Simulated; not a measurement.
**What other settings do to the phonons of LaAs (model cell, started as zinc blende)**

Aim: a phonon run on LaAs (model cell, started as zinc blende) at the usual settings, then tests of other inputs against it.

Method: DFT r2SCAN, scalar-relativistic, plane waves, PAW.

The structure was built from a prototype and need not be the compound's stable phase.

## 1. Starting point

The structure is cubic, space group F-43m (No. 216). The conventional cell has a = 6.800 Å, b = 6.800 Å, c = 6.800 Å, α = 90.00°, β = 90.00°, γ = 90.00°. La has 4 As at 2.94 Å nearest. Nearest to As lie 4 La at 2.94 Å. Farther neighbours are not listed.

Coordinates:

```cif
data_structure
_symmetry_space_group_name_H-M 'P 1'
_symmetry_Int_Tables_number 1
_cell_length_a 4.8082
_cell_length_b 4.8082
_cell_length_c 4.8082
_cell_angle_alpha 60.000
_cell_angle_beta 60.000
_cell_angle_gamma 60.000
_cell_volume 78.60
loop_
_atom_site_label
_atom_site_type_symbol
_atom_site_fract_x
_atom_site_fract_y
_atom_site_fract_z
_atom_site_occupancy
La1 La 0.00000 0.00000 0.00000 1
As2 As 0.25000 0.25000 0.25000 1
```

## 2. Zone-centre response

The cell comes from relaxations at this level that are not shown. The zone centre comes first: it holds the modes that light can see, as far as symmetry allows. The response to a homogeneous field gives the Born charges and the dielectric tensor.

input.yaml

```yaml
crystal:
  lattice:
    - [0.0, 3.399941309, 3.399941309]
    - [3.399941309, 0.0, 3.399941309]
    - [3.399941309, 3.399941309, 0.0]
  atoms:
    - { symbol: La, position: [0.0, 0.0, 0.0] }
    - { symbol: As, position: [0.25, 0.25, 0.25] }
kpoints:
  mp_grid: { grid: [8, 8, 8] }
hamiltonian:
  xc: r2scan
scf:
  occupations: { method: fixed }
output:
  eigenvalues: true
phonons:
  method: dfpt
  dielectric: true
  rigid_motions: translations
```

Launch:

```console
$ dft run input.yaml --threads 4 --pin off --max-ram 7168MiB --backend cpu --events-out ev --progress --plain --runs-dir out
```

Numbers of over 12 decimals in the logs are rounded to 6 here.

The log of the run:

```text
Engine: dft, aarch64-unknown-linux-gnu
Pseudopotentials: kind: paw
Pseudopotential: La, paw, valence charge 11, recommended cutoff 500 eV (meta_gga), La.paw
Pseudopotential: As, paw, valence charge 15, recommended cutoff 500 eV (meta_gga), As.paw
Functional definition: r2SCAN
  parameter k0 = 0.174
  parameter k1 = 0.065
  parameter a1 = 4.9479
  exchange = r2scan_x(k0 = k0, k1 = k1, a1 = a1)
  correlation = r2scan_c
Crystal: 2 atoms, lattice volume = 78.604 Å³
Basis set: ecut = 500 eV, 1989 PW (Γ), exchange–correlation on 180×180×180 points (125 copies of the dense FFT grid, shifted against one another)
Bands: 17, of which v1, the nominal top of the filled ones, is band 13 counted from 1 (12 counted from 0)
Symmetry: 24 space group operations
k-points: 95 of 512 (irreducible under 4 space group operations, time reversal used)
Non-local potential: La, projectors of the file, l = 0: 3, l = 1: 2, l = 2: 2, l = 3: 3
Non-local potential: As, projectors of the file, l = 0: 2, l = 1: 2, l = 2: 3, l = 3: 1
PAW form: soft (Blöchl's): semilocal exchange-correlation on the pseudo side does not see the compensation charge
PAW frozen core: La, regenerated for the run's functional (the file was generated under x = pbe(κ = 0.804, μ = 0.219515), c = pbe(β = 0.066725))
PAW frozen core: As, regenerated for the run's functional (the file was generated under x = pbe(κ = 0.804, μ = 0.219515), c = pbe(β = 0.066725))
PAW one-centre angular grid: La, 974 points (default); XC on 160 Gauss nodes
PAW one-centre angular grid: As, 590 points (default); XC on 160 Gauss nodes
Initial density: superposition of atomic densities (neutral atoms: chi_scale 0, normalization atom), corrected by the library's trained network
Initial wavefunctions: pseudopotential atomic-orbital guess
Functional: x = r2scan, c = r2scan; τ floored in thin density (d = 2e-4 eV/Å³)
SCF iter   1: F=—  HF=-11131.909299 eV  |F-HF|=—  |Δ(HF+E_count)|=         —  Δρ=8.18e-3  dr2=1.09e-1  dr2_τ=8.00e-3  ethr=1.77e-3  ⟨swp⟩=3.7  Hψ=6287  notcnv=0  defer=89
preconditioner: auto → none  [insulator: Δε(μ)=1.823 eV  Ē_g=6.050 eV  n_scr=14 (ndim 8)  ℏωp=11.8 eV  f_vac=0.060  ε∞_Penn≈4.8]
SCF iter   2: F=—  HF=-11131.912556 eV  |F-HF|=—  |Δ(HF+E_count)|=   3.26e-3  Δρ=3.23e-3  dr2=1.56e-2  dr2_τ=1.76e-3  ethr=4.17e-4  ⟨swp⟩=4.6  Hψ=4727  notcnv=0  defer=142
SCF iter   3: F=—  HF=-11131.907738 eV  |F-HF|=—  |Δ(HF+E_count)|=   4.82e-3  Δρ=1.21e-3  dr2=5.63e-4  dr2_τ=3.79e-5  ethr=6.00e-5  ⟨swp⟩=4.1  Hψ=3470  notcnv=0  defer=180
SCF iter   4: F=—  HF=-11131.907974 eV  |F-HF|=—  |Δ(HF+E_count)|=   2.36e-4  Δρ=2.71e-4  dr2=2.59e-5  dr2_τ=2.68e-6  ethr=2.16e-6  ⟨swp⟩=3.0  Hψ=2594  notcnv=0  defer=182
SCF iter   5: F=—  HF=-11131.907999 eV  |F-HF|=—  |Δ(HF+E_count)|=   2.54e-5  Δρ=3.13e-5  dr2=5.27e-7  dr2_τ=2.79e-8  ethr=9.96e-8  ⟨swp⟩=2.1  Hψ=2087  notcnv=0  defer=88
SCF iter   6: F=—  HF=-11131.908000 eV  |F-HF|=—  |Δ(HF+E_count)|=   5.19e-7  Δρ=8.73e-6  dr2=3.73e-8  dr2_τ=2.39e-9  ethr=2.03e-9  ⟨swp⟩=2.0  Hψ=2850  notcnv=0  defer=7
SCF iter   7: F=—  HF=-11131.908000 eV  |F-HF|=—  |Δ(HF+E_count)|=   2.88e-8  Δρ=2.14e-6  dr2=2.74e-9  dr2_τ=8.37e-11  ethr=1.43e-10  ⟨swp⟩=2.0  Hψ=2850  notcnv=0  defer=7
SCF iter   8: F=-11131.908000 eV  HF=-11131.908000 eV  |F-HF|=1.64e-11  |Δ(HF+E_count)|=  4.51e-10  Δρ=1.89e-7  dr2=1.38e-11  dr2_τ=2.09e-12  ethr=1.00e-12  ⟨swp⟩=7.4  Hψ=11129  notcnv=0
SCF 1 converged in 8 iterations: F = -11131.908000 eV  dr2 = 1.38e-11
  greatest PAW one-centre occupation: 0.999 electrons in one spin orbital (limit 2), on the As atom at site 1 (counted from 0), in its partial waves of l = 2
DFPT response loops at Γ: preconditioner auto → none (the input reference at scf.mixing.eps_inf says where Resta's filter doesn't serve); β = 0.50; Broyden in place of MSR1
── the response to a field inside a basis, on 8×8×8 k-points: an SCF that follows is theirs, and a resumed run solves both again ──
Bands: 14, of which v1, the nominal top of the filled ones, is band 13 counted from 1 (12 counted from 0)
k-points: 60 of 512 (irreducible under 6 space group operations, time reversal used)
Initial density: handed on by an earlier stage of this run
Initial wavefunctions: pseudopotential atomic-orbital guess (no wavefunctions were taken with the density)
Eigensolver: Dense (60 Hₖ)
SCF iter   1: F=—  HF=-11131.904359 eV  |F-HF|=—  |Δ(HF+E_count)|=         —  Δρ=8.36e-5  dr2=8.77e-7  dr2_τ=1.20e-6  ethr=1.00e-1
preconditioner: auto → none  [insulator: Δε(μ)=1.753 eV  Ē_g=5.067 eV  n_scr=14 (ndim 8)  ℏωp=11.8 eV  f_vac=0.074  ε∞_Penn≈6.5]
SCF iter   2: F=—  HF=-11131.904363 eV  |F-HF|=—  |Δ(HF+E_count)|=   4.02e-6  Δρ=4.26e-5  dr2=2.12e-7  dr2_τ=2.15e-7  ethr=3.37e-9
SCF iter   3: F=-11131.904364 eV  HF=-11131.904364 eV  |F-HF|=5.56e-9  |Δ(HF+E_count)|=   9.81e-7  Δρ=7.58e-6  dr2=2.72e-8  dr2_τ=4.82e-9  ethr=8.15e-10
SCF 1 converged in 3 iterations: F = -11131.904364 eV  dr2 = 2.72e-8
DFPT response loops at Γ: mixed as the last ones told, above
SCF converged after 8 iterations
Free energy (F): -11131.908000 eV
Harris-Foulkes:  -11131.908000 eV  (|F-HF|=1.64e-11)
Internal energy: -11131.908000 eV  (E = F + TS)
E sigma→0 (E₀):  -11131.908000 eV
Fermi energy:    6.006776 eV
--- Per-component energies (eV) ---
  E_band       = -371.273683
  E_kinetic    = 294.352029
  E_local      = -2779.532016  (includes V_loc(G=0)·N_el)
  E_nonlocal   = -576.320316
  E_hartree    = 1382.426584
  E_xc         = -206.352453
  E_vxc        = -244.602868  (∫ρ·V_xc dr)
  E_paw        = -7285.223778  (= ΣΔE_a)
  E_vpaw       = 157.362641  (= ΣTr[D̂ρ^β])
  E_aug_tail   = -0.000006  (compensation charges beyond the density's cutoff)
  E_vtau       = 12.613769  (kinetic-family band-sum trace: ∫τ·v_τ [+ j·A + Jᵃ·Aᵃ] dr)
  E_ewald      = -1959.869148
  E_core_change = -1.388895  (= ΣΔE_core)
  E_smearing   = -0.000000  (= −TS)
  E_closure    = -0.000000  (closes the sum)
  Σ components = -11131.908000   (vs F -11131.908000, Δ=0.00e0)
--- Band table (eV; the first three rows and the last of 95) ---
  k-point 0: bands = [... 9 lower, -3.3321, 4.8105, 4.8105, 4.8105, 7.9664, 9.0792, 9.0792, 9.0792]
  k-point 1: bands = [... 9 lower, -3.2516, 4.7050, 4.8760, 4.8760, 8.2473, 8.9880, 8.9880, 9.0674]
  k-point 2: bands = [... 9 lower, -3.0659, 4.6157, 5.0261, 5.0261, 8.6211, 8.8764, 8.8764, 9.0491]
  k-point 94: bands = [... 9 lower, -2.6462, 4.8772, 5.0520, 6.0068, 7.6904, 8.8285, 8.9985, 9.0778]
--- Phonons (Γ-DFPT): 2 representative perturbations + reference, on 95 of 512 k-points (Σ response iterations 12) ---
  k mesh reduced under 4 symmetry operations, with k and −k counted as one. Each operation leaves every solved perturbation unchanged. A smaller set is not considered because the functional reads the kinetic-energy density
  ASR residual: 1.574e-4 → 0.000e0 eV/Å²; symmetrization residual: 4.724e-6 eV/Å²
  ASR residual per site (eV/Å²): 1.57e-4 2.43e-5
  Γ frequencies (cm⁻¹): 0.00 0.00 0.00 165.44 165.44 165.44
  ε∞ (high-frequency dielectric tensor):
        7.368134     0.000000    -0.000000
        0.000000     7.368134    -0.000000
       -0.000000    -0.000000     7.368134
  ε⁰ (static dielectric tensor: ions relaxed, cell fixed):
       12.082441     0.000000    -0.000000
        0.000000    12.082441     0.000000
       -0.000000     0.000000    12.082441
  ε⁰ − ε∞ (ionic part):
        4.714307    -0.000000    -0.000000
       -0.000000     4.714307     0.000000
       -0.000000     0.000000     4.714307
  softest optical mode at Γ: 165.44 cm⁻¹; the repairs (sum rule, projections) moved no ω² at Γ by more than (0.64 cm⁻¹)²
  Born effective charges Z* (e; rows j = field, columns β = displacement):
    site 0:
         3.16729   -0.00000   -0.00000
        -0.00000    3.16729    0.00000
         0.00000    0.00000    3.16729
    site 1:
        -3.16729    0.00000    0.00000
         0.00000   -3.16729   -0.00000
        -0.00000   -0.00000   -3.16729
  Z* charge neutrality: 2.102e-4 e pre-enforcement
  solved inside a basis spanned on kpoints, on 8×8×8 k-points, its susceptibility summed on 12×12×12: ε∞ is read to err by 2.5e-2, Z* by 1.6e-2 e (field_mesh: kpoints solves on kpoints); Z* is corrected for what the basis lacks
  optical modes at Γ without the LO–TO term, one row a degenerate level:
      ω (cm⁻¹)  modes    IR ((D/Å)²/amu)
        165.44      3            14.2657
  optical modes at Γ + LO–TO along q̂ = [1.0000, 0.0000, 0.0000]:
      ω (cm⁻¹)  modes    IR ((D/Å)²/amu)
        165.44      2             9.5105
        211.85      1             4.7552
  optical modes at Γ + LO–TO along q̂ = [0.0000, 1.0000, 0.0000]:
      ω (cm⁻¹)  modes    IR ((D/Å)²/amu)
        165.44      2             9.5105
        211.85      1             4.7552
  optical modes at Γ + LO–TO along q̂ = [0.0000, 0.0000, 1.0000]:
      ω (cm⁻¹)  modes    IR ((D/Å)²/amu)
        165.44      2             9.5105
        211.85      1             4.7552
```

It took 78 s on 4 threads of Arm Neoverse V2, shared host; peak memory 2.2 GiB; 4.9 min of CPU time.

Reading the cycles: dr2 is the Hartree energy of the density residual (eV), the measure of convergence; HF is the Harris–Foulkes estimate of the energy, which meets the free energy F at convergence.

This step gave:

```yaml
gap_on_the_k_mesh: 1.684 eV
volume_per_atom: 39.30 Å³
sum_rule_residual_before_enforcement: 1.57e-4 eV/Å²
miss_of_the_charge_sum_rule: 2.10e-4 e
estimated_error_of_the_dielectric_tensor: 0.02458
estimated_error_of_the_born_charges: 0.01567 e
point_group: -43m
highest_optical_mode_at_the_zone_centre_no_lo_to_term: 165.4 cm⁻¹
lowest_optical_zone_centre_mode: 165.4 cm⁻¹
mean_high_frequency_dielectric_constant: 7.368
largest_born_charge_third_of_the_trace: 3.167 e
mean_static_dielectric_constant: 12.08
top_of_the_zone_centre_spectrum_with_the_field: 211.8 cm⁻¹
```

Without the LO-TO term. Patterns of degenerate modes are one choice out of their space. The modes at Γ (shares of kinetic energy by element, %):

| mode | frequency (cm⁻¹) | symmetry | La % | As % |
| --- | --- | --- | --- | --- |
| 1 | 0.0 | acoustic | 65 | 35 |
| 2 | 0.0 | acoustic | 65 | 35 |
| 3 | 0.0 | acoustic | 65 | 35 |
| 4 | 165.4 | T2 | 35 | 65 |
| 5 | 165.4 | T2 | 35 | 65 |
| 6 | 165.4 | T2 | 35 | 65 |

Displacements in mode 4 (165.4 cm⁻¹), the largest set to 1:
```
La1  0.00  0.00 -0.54
As2  0.00  0.00  1.00
```

Before it was imposed, the acoustic sum rule was missed by 1.6e-4 eV/Å² and the charge sum rule by 2.1e-4 e. Small misses are needed for a sound result but don't prove that mesh and cutoff are converged. The lowest optical mode is real, 165 cm⁻¹.

## 3. Phonons on a q mesh

Stability and thermal properties need the whole zone. Linear response on a 4×4×4 q mesh gives force constants as far as a supercell of that size would, and the tensors from the zone-centre run are typed in so that the long-range dipole term is interpolated apart.

input.yaml, the sections that differ from step 2:

```yaml
phonons:
  method: dfpt
  qmesh: [4, 4, 4]
  temperatures: { t_max: 1000, t_step: 50 }
  qpath:
    path:
      - [[0.0, 0.0, 0.0], [-0.5, -0.5, 0.0], [-0.375, -0.375, 0.25]]
      - [[-0.375, 0.0, 0.375], [0.0, 0.0, 0.0], [0.0, 0.0, 0.5], [-0.5, -0.25, 0.25], [-0.5, -0.5, 0.0]]
    npoints: 10
  non_analytic_term:
    high_frequency_dielectric_tensor: [[7.3681, 0.0, 0.0], [0.0, 7.3681, 0.0], [0.0, 0.0, 7.3681]]
    born_effective_charges:
      - { species: La, tensor: [[3.1673, 0.0, 0.0], [0.0, 3.1673, 0.0], [0.0, 0.0, 3.1673]] }
      - { species: As, tensor: [[-3.1673, 0.0, 0.0], [0.0, -3.1673, 0.0], [0.0, 0.0, -3.1673]] }
    source: "zone-centre run at this cell"
# crystal, kpoints, hamiltonian, scf, output: as in step 2
```

The log of the run:

```text
Warning: phonons: the dynamical matrix that this run interpolates holds no multipole term above the dipole-dipole one, and a site of this crystal is no centre of inversion, so its interpolated transverse optical and acoustic branches and sound speeds can stay off near Gamma, and the density of states and the thermodynamics with them. What a run solves at a wave vector of phonons.qpoints, Gamma apart, where the deck admits one, is free of this, and under fd what a larger phonons.supercell samples
[...]
Crystal: 2 atoms, lattice volume = 78.604 Å³
Basis set: ecut = 500 eV, 1989 PW (Γ), exchange–correlation on 180×180×180 points (125 copies of the dense FFT grid, shifted against one another)
Bands: 17, of which v1, the nominal top of the filled ones, is band 13 counted from 1 (12 counted from 0)
Symmetry: 24 space group operations
k-points: 95 of 512 (irreducible under 4 space group operations, time reversal used)
[...]
SCF iter   1: F=—  HF=-11131.909299 eV  |F-HF|=—  |Δ(HF+E_count)|=         —  Δρ=8.18e-3  dr2=1.09e-1  dr2_τ=8.00e-3  ethr=1.77e-3  ⟨swp⟩=3.7  Hψ=6287  notcnv=0  defer=89
[...]
SCF iter   9: F=-11131.908000 eV  HF=-11131.908000 eV  |F-HF|=1.82e-12  |Δ(HF+E_count)|=  1.82e-11  Δρ=3.28e-8  dr2=8.21e-13  dr2_τ=1.70e-14  ethr=1.00e-12  ⟨swp⟩=8.4  Hψ=9266  notcnv=0
SCF 1 converged in 9 iterations: F = -11131.908000 eV  dr2 = 8.21e-13
[...]
NSCF: frozen V_eff on 29 k-points
[...]
DFPT response loops at q = (0, 0, 0.25) (fractional): preconditioner auto → Resta (q_TF=auto, 2.269 Å⁻¹)  ε∞=6.0 (no band partly filled); β = 1.00, the filter's whole step (`scf.mixing.beta` (0.50) is not read by the response loops at its default; to damp them type it under 1.00, their step now; it binds the ground state too); Broyden in place of MSR1
[...]
SCF converged after 9 iterations
Free energy (F): -11131.908000 eV
[...]
Internal energy: -11131.908000 eV  (E = F + TS)
E sigma→0 (E₀):  -11131.908000 eV
Fermi energy:    6.006776 eV
[...]
--- Band table (eV; the first three rows and the last of 95) ---
  k-point 0: bands = [... 9 lower, -3.3321, 4.8105, 4.8105, 4.8105, 7.9664, 9.0792, 9.0792, 9.0792]
  k-point 1: bands = [... 9 lower, -3.2516, 4.7050, 4.8760, 4.8760, 8.2473, 8.9880, 8.9880, 9.0674]
  k-point 2: bands = [... 9 lower, -3.0659, 4.6157, 5.0261, 5.0261, 8.6211, 8.8764, 8.8764, 9.0491]
  k-point 94: bands = [... 9 lower, -2.6462, 4.8772, 5.0520, 6.0068, 7.6904, 8.8285, 8.9985, 9.0778]
[...]
ASR residual: 3.509e-5 → 0.000e0 eV/Å²; symmetrization residual: 4.684e-6 eV/Å²
  ASR residual per site (eV/Å²): 1.44e-5 3.51e-5
  Γ frequencies (cm⁻¹): 0.00 0.00 0.00 165.44 165.44 165.44
--- Phonons (arbitrary-q DFPT): 8 irreducible q on the 4×4×4 mesh ---
  q = [0.0000, 0.0000, 0.0000] (star 1, of the zone-centre solve; hermiticity 1.91e-6, symmetrization 6.17e-13): -0.00 -0.00 -0.00 165.44 165.44 165.44
  q = [0.0000, 0.0000, 0.2500] (star 8, 2 solved perturbations on 288 of 512 k-point pairs; hermiticity 2.31e-6, symmetrization 4.29e-12): 18.77 18.77 74.25 164.08 164.08 200.07
[...]
q = [0.0000, 0.2500, 0.2500] (star 6, 4 solved perturbations in 528 linear systems a pass and spin channel, the states on 164 of 512 k-point pairs; hermiticity 4.97e-6, symmetrization 1.27e-12): 33.91 33.91 78.40 160.44 160.44 199.27
[...]
sum rule: each row above includes the acoustic sum rule's correction from the zone centre's row sums; it moved no ω² by more than (0.36 cm⁻¹)²
  mesh force constants: q→R imaginary residual 1.75e-18; ASR residual 3.509e-5 → 0.000e0 eV/Å²; symmetrization residual 2.665e-15 eV/Å²
  interpolated dispersion: 63 rows × 6 modes
  density of states and harmonic sums: on the 16×16×16 q-mesh, interpolated from the force constants of a 4×4×4 supercell (with the dipole–dipole term of supplied tensors)
  largest difference from the sums on the solved wave vectors: F 8.59e-3 eV, S 1.17e-5 and C_V 3.13e-6 eV/K
  zero-point energy: 0.043293 eV/cell   skipped modes (ω ≤ 0): 8, of them read as no rigid motion or as one in doubt: 5 (9.766e-3 modes/cell left out, lowest -3.23 cm⁻¹)   left out of the sums: 1.75e-3 of the cell's modes: C_V's classical limit lies that fraction below 3 k_B per atom; for a crystal, a wire or a layer, F and S can be off by more, and a phonons.interpolated_qmesh denser along its periods is the remedy for the sampling
```

The job ended after 13 min (4 threads; peak memory 3.5 GiB).

This step gave:

```
sum-rule residual before enforcement                    : 3.51e-5 eV/Å²
lowest frequency on the path                            : -3.123 cm⁻¹
highest frequency on the path or at a solved wavevector : 211.9 cm⁻¹
lowest mode on the q mesh (acoustic modes at Γ apart)   : 18.77 cm⁻¹
```

Frequencies (cm⁻¹) solved at each irreducible wavevector; negative means imaginary. Frequencies by wavevector, by row:

| q in reciprocal lattice units | star | mode 1 | mode 2 | mode 3 | mode 4 | mode 5 | mode 6 |
| --- | --- | --- | --- | --- | --- | --- | --- |
| 0 0 0 | 1 | 0 | 0 | 0 | 165.4 | 165.4 | 165.4 |
| 0 0 0.25 | 8 | 18.8 | 18.8 | 74.2 | 164.1 | 164.1 | 200.1 |
| 0 0 -0.5 | 4 | 27.6 | 27.6 | 124.4 | 162.7 | 162.7 | 174.9 |
| 0 0.25 0.25 | 6 | 33.9 | 33.9 | 78.4 | 160.4 | 160.4 | 199.3 |
| 0 0.25 -0.5 | 24 | 42.3 | 64.5 | 116.9 | 158.3 | 158.8 | 175.8 |
| 0 0.25 -0.25 | 12 | 30.8 | 64.9 | 101.6 | 160.8 | 162 | 182.5 |
| 0 -0.5 -0.5 | 3 | 53.3 | 53.3 | 135.5 | 153.9 | 153.9 | 169 |
| 0.25 -0.5 -0.25 | 6 | 66.1 | 70.3 | 124.8 | 156.3 | 159.5 | 163.4 |

Symmetry leaves 8 wavevectors to solve. The lowest mode among them, the acoustic zeros apart, lies at q = (0, 0, 0.25) and is real, 18.8 cm⁻¹.

(Continued in part 2 of 2.)

[Logs are printed without paths, hosts, clocks, repeated set-up lines and the standing remarks that a program may print on its own settings, such as how far it seeks lower states.]

[Hosts, paths, dates, database ids (printed as entryN), source tags and the programs' standing remarks are cut or masked in the printed files.]
